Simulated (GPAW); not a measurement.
# Work function of 1T-CdClI monolayer at several levels, part 2 of 3

Wanted: work functions and dipole of 1T-CdClI monolayer, with the cost of each level. Where a layer proves gapped, the work function hangs on where the smearing puts the Fermi level, and the band edges take its place.

GPAW 26.7.0; GPAW, PAW setups; layer in a repeated cell with vacuum, relaxation of atoms and in-plane cell (the session's first sound run).

So far, upper work function (eV): step 3 (the slab's potential) 5.29.

### Step 4. Self-consistent run: xc = "vdW-DF2"

Level of this step: GPAW, PAW setups; slab in vacuum (GPAW).

The same geometry under vdW-DF2, to see how far the functional moves the levels against the vacuum (the van der Waals functionals take revPBE setups).

File run.py:

```python
import json
import numpy as np
from ase import Atoms
from gpaw import GPAW, PW

slab = Atoms(
    ['I', 'Cd', 'Cl'],
    positions=[
        [2.06808, 1.19400, 7.00000],
        [-0.00000, 0.00000, 8.78542],
        [0.00000, 2.38801, 10.12952]],
    cell=[[4.13616, -0.0, 0.0], [-2.06808, 3.58201, 0.0], [0.0, 0.0, 17.1295]],
    pbc=[True, True, False])

slab.calc = GPAW(mode=PW(400), xc='vdW-DF2', kpts={'size': (9, 9, 1), 'gamma': True},
                 occupations={'name': 'fermi-dirac', 'width': 0.05}, nbands='160%',
                 convergence={'density': 1e-05}, maxiter=200,
                 poissonsolver={'dipolelayer': 'xy'},
                 symmetry={'tolerance': 1e-3}, txt='slab.txt')
result = {}
energy = slab.get_potential_energy()
fermi = slab.calc.get_fermi_level()
v = slab.calc.get_electrostatic_potential().mean((0, 1)) - fermi
n = slab.calc.get_pseudo_density().mean((0, 1))
L = slab.cell[2, 2]
z = np.arange(len(v)) * L / len(v)
low, high = slab.positions[:, 2].min(), slab.positions[:, 2].max()
below, above = np.interp([low - 4.8, high + 4.8], z, v)
slopes = [np.interp(x, z, np.gradient(v, z)) for x in (low - 4.8, high + 4.8)]
eps = np.array([[slab.calc.get_eigenvalues(k, s) for k in range(len(slab.calc.get_ibz_k_points()))]
                for s in range(slab.calc.get_number_of_spins())]) - fermi
top, bottom = eps[eps < 0].max(), eps[eps > 0].min()
dipole = slab.get_dipole_moment()[2]
print(f'energy {energy:.4f} eV, Fermi level {fermi:.4f} eV, dipole {dipole:.5f} e A')
print(f'potential 4.8 A off the faces, from the Fermi level: lower {below:.4f} eV, upper {above:.4f} eV')
print(f'slope of the potential there: lower {slopes[0]:.5f}, upper {slopes[1]:.5f} eV/A')
print(f'nearest levels on the mesh: {top:.4f} and {bottom:.4f} eV')
print('magnetic moment', round(slab.get_magnetic_moment(), 3))
result.update(energy=energy, fermi=fermi, dipole=dipole, below=below, above=above, slopes=slopes, edges=[top, bottom],
              z=z.tolist(), v=v.tolist(), n=n.tolist(), positions=slab.positions.tolist(),
              forces=slab.get_forces(apply_constraint=False).tolist(), moments=slab.get_magnetic_moments().tolist())
json.dump(result, open('result.json', 'w'))
```

The run is started by

```sh
$ OMP_NUM_THREADS=1 OPENBLAS_NUM_THREADS=1 python run.py
```

Output:

```text
energy -235.9795 eV, Fermi level -2.1111 eV, dipole -0.04138 e A
potential 4.8 A off the faces, from the Fermi level: lower 5.2488 eV, upper 5.7555 eV
slope of the potential there: lower -0.00036, upper 0.00011 eV/A
nearest levels on the mesh: -1.2054 and 0.9670 eV
magnetic moment 0.0
```

The job ended after 21 s (1 thread of AMD EPYC 7B13 (Zen 3), shared host; peak memory 0.37 GiB).

Numbers from this step:

```yaml
dipole_along_the_normal: -0.04138 e·Å
levels_nearest_the_fermi_level_on_the_mesh: -1.205, 0.9670 eV from the Fermi level
upper_work_function: 5.755 eV
lower_work_function: 5.249 eV
upper_ionisation_energy: 6.961 eV
```

Table of electrostatic potential energy of an electron (without an applied field's), less the Fermi level, planar mean by z:

```
z (Å)  electrostatic potential energy of an electron (without an applied field's), less the Fermi level, planar mean (eV)
  0.0                                                                                                                5.50
  0.5                                                                                                                5.25
  1.0                                                                                                                5.25
  1.5                                                                                                                5.25
  2.0                                                                                                                5.25
  2.5                                                                                                                5.25
  3.0                                                                                                                5.25
  3.5                                                                                                                5.25
  4.0                                                                                                                5.24
  4.5                                                                                                                5.21
  5.0                                                                                                                5.08
  5.5                                                                                                                4.53
  6.0                                                                                                                2.34
  6.5                                                                                                               -5.36
  7.0                                                                                                               -14.6
  7.5                                                                                                               -6.60
  8.0                                                                                                               -2.10
  8.5                                                                                                               -7.63
  9.0                                                                                                               -8.70
  9.5                                                                                                               -3.50
 10.0                                                                                                               -9.12
 10.5                                                                                                               -2.83
 11.0                                                                                                                3.88
 11.5                                                                                                                5.38
 12.0                                                                                                                5.68
 12.5                                                                                                                5.74
 13.0                                                                                                                5.75
 13.5                                                                                                                5.75
 14.0                                                                                                                5.76
 14.5                                                                                                                5.76
 15.0                                                                                                                5.76
 15.5                                                                                                                5.76
 16.0                                                                                                                5.76
 16.5                                                                                                                5.76
 17.0                                                                                                                5.60
```

The pseudo valence density, planar mean by z:

z (Å), pseudo valence density, planar mean (e/Å³) and a bar:
```
        3      0.000 
        4      0.000 
        5      0.008 
        6      0.118 #####
        7      0.143 ######
        8      0.270 ############
        9      0.680 ##############################
       10      0.337 ###############
       11      0.108 #####
       12      0.004 
       13      0.000 
       14      0.000
```

Force by atom:

```
atom  x (eV/Å)  y (eV/Å)  z (eV/Å)   size
  I1     0.000     0.000    -0.589  0.589
 Cd2     0.000     0.000     0.156  0.156
 Cl3     0.000     0.000     0.435  0.435
```

The highest filled level lies 1.21 eV under the Fermi level, so the ionisation energy from the upper face is 5.755 + 1.21 = 6.961 eV, against 6.647 eV in the base run.

### Step 5. Self-consistent run: xc = "RPBE"

The same geometry under RPBE, to see how far the functional moves the levels against the vacuum.

run.py, as its differences from that of step 4:

```diff
@@ -14,3 +14,3 @@
 
-slab.calc = GPAW(mode=PW(400), xc='vdW-DF2', kpts={'size': (9, 9, 1), 'gamma': True},
+slab.calc = GPAW(mode=PW(400), xc='RPBE', kpts={'size': (9, 9, 1), 'gamma': True},
                  occupations={'name': 'fermi-dirac', 'width': 0.05}, nbands='160%',
```

Output:

```text
energy -5.7758 eV, Fermi level -1.5498 eV, dipole -0.03896 e A
potential 4.8 A off the faces, from the Fermi level: lower 4.6089 eV, upper 5.0859 eV
slope of the potential there: lower -0.00015, upper 0.00005 eV/A
nearest levels on the mesh: -1.4894 and 1.0623 eV
magnetic moment 0.0
```

It took 13 s on 1 thread; peak memory 0.21 GiB.

Numbers from this step:

* dipole along the normal: -0.03896 e·Å
* levels nearest the Fermi level on the mesh: -1.489, 1.062 eV from the Fermi level
* upper work function: 5.086 eV
* lower work function: 4.609 eV
* upper ionisation energy: 6.575 eV

Table of electrostatic potential energy of an electron (without an applied field's), less the Fermi level, planar mean by z:

```
z (Å)  electrostatic potential energy of an electron (without an applied field's), less the Fermi level, planar mean (eV)
    0                                                                                                                4.85
    1                                                                                                                4.61
    2                                                                                                                4.61
    3                                                                                                                4.61
    4                                                                                                                4.60
    5                                                                                                                4.46
    6                                                                                                                1.88
    7                                                                                                               -14.9
    8                                                                                                               -2.35
    9                                                                                                               -8.99
   10                                                                                                               -9.60
   11                                                                                                                3.30
   12                                                                                                                5.02
   13                                                                                                                5.08
   14                                                                                                                5.09
   15                                                                                                                5.09
   16                                                                                                                5.09
   17                                                                                                                4.94
```

The highest filled level lies 1.49 eV under the Fermi level, so the ionisation energy from the upper face is 5.086 + 1.49 = 6.575 eV, against 6.647 eV in the base run.

### Step 6. Self-consistent run: xc = "revPBE"

The same geometry under revPBE, to see how far the functional moves the levels against the vacuum.

run.py, as its differences from that of step 5:

```diff
@@ -14,3 +14,3 @@
 
-slab.calc = GPAW(mode=PW(400), xc='RPBE', kpts={'size': (9, 9, 1), 'gamma': True},
+slab.calc = GPAW(mode=PW(400), xc='revPBE', kpts={'size': (9, 9, 1), 'gamma': True},
                  occupations={'name': 'fermi-dirac', 'width': 0.05}, nbands='160%',
```

Output:

```text
energy -5.8323 eV, Fermi level -1.5598 eV, dipole -0.03883 e A
potential 4.8 A off the faces, from the Fermi level: lower 4.6088 eV, upper 5.0842 eV
slope of the potential there: lower -0.00015, upper 0.00005 eV/A
nearest levels on the mesh: -1.4821 and 1.0547 eV
magnetic moment 0.0
```

The job ended after 13 s (1 thread; peak memory 0.21 GiB).

This step gave:

```
dipole along the normal                    : -0.03883 e·Å
levels nearest the Fermi level on the mesh : -1.482, 1.055 eV from the Fermi level
upper work function                        : 5.084 eV
upper ionisation energy                    : 6.566 eV
```

The highest filled level lies 1.48 eV under the Fermi level, so the ionisation energy from the upper face is 5.084 + 1.48 = 6.566 eV, against 6.647 eV in the base run.

### Step 7. OptPBE vdW: xc = "optPBE-vdW"

The same geometry under optPBE-vdW, to see how far the functional moves the levels against the vacuum (the van der Waals functionals take revPBE setups).

run.py, as its differences from that of step 6:

```diff
@@ -14,3 +14,3 @@
 
-slab.calc = GPAW(mode=PW(400), xc='revPBE', kpts={'size': (9, 9, 1), 'gamma': True},
+slab.calc = GPAW(mode=PW(400), xc='optPBE-vdW', kpts={'size': (9, 9, 1), 'gamma': True},
                  occupations={'name': 'fermi-dirac', 'width': 0.05}, nbands='160%',
```

Output:

```text
energy -42.1432 eV, Fermi level -1.9193 eV, dipole -0.03882 e A
potential 4.8 A off the faces, from the Fermi level: lower 5.0227 eV, upper 5.4980 eV
slope of the potential there: lower -0.00018, upper 0.00005 eV/A
nearest levels on the mesh: -1.3440 and 1.0497 eV
magnetic moment 0.0
```

Elapsed: 21 s, on 1 thread; peak memory 0.37 GiB.

Numbers from this step:

```
dipole along the normal                    : -0.03882 e·Å
levels nearest the Fermi level on the mesh : -1.344, 1.050 eV from the Fermi level
upper work function                        : 5.498 eV
lower work function                        : 5.023 eV
upper ionisation energy                    : 6.842 eV
```

Table of electrostatic potential energy of an electron (without an applied field's), less the Fermi level, planar mean by z:

```
z (Å)  electrostatic potential energy of an electron (without an applied field's), less the Fermi level, planar mean (eV)
    0                                                                                                                5.26
    1                                                                                                                5.02
    2                                                                                                                5.02
    3                                                                                                                5.02
    4                                                                                                                5.01
    5                                                                                                                4.86
    6                                                                                                                2.20
    7                                                                                                               -14.6
    8                                                                                                               -2.10
    9                                                                                                               -8.73
   10                                                                                                               -9.29
   11                                                                                                                3.66
   12                                                                                                                5.42
   13                                                                                                                5.49
   14                                                                                                                5.50
   15                                                                                                                5.50
   16                                                                                                                5.50
   17                                                                                                                5.35
```

The highest filled level lies 1.34 eV under the Fermi level, so the ionisation energy from the upper face is 5.498 + 1.34 = 6.842 eV, against 6.647 eV in the base run.

(Part 2 of 3 ends here.)

[Logs are printed without paths, hosts, clocks, repeated set-up lines and the standing remarks that a program may print on its own settings, such as how far it seeks lower states.]

[Hosts, paths, dates, database ids (printed as entryN), source tags and the programs' standing remarks are cut or masked in the printed files.]
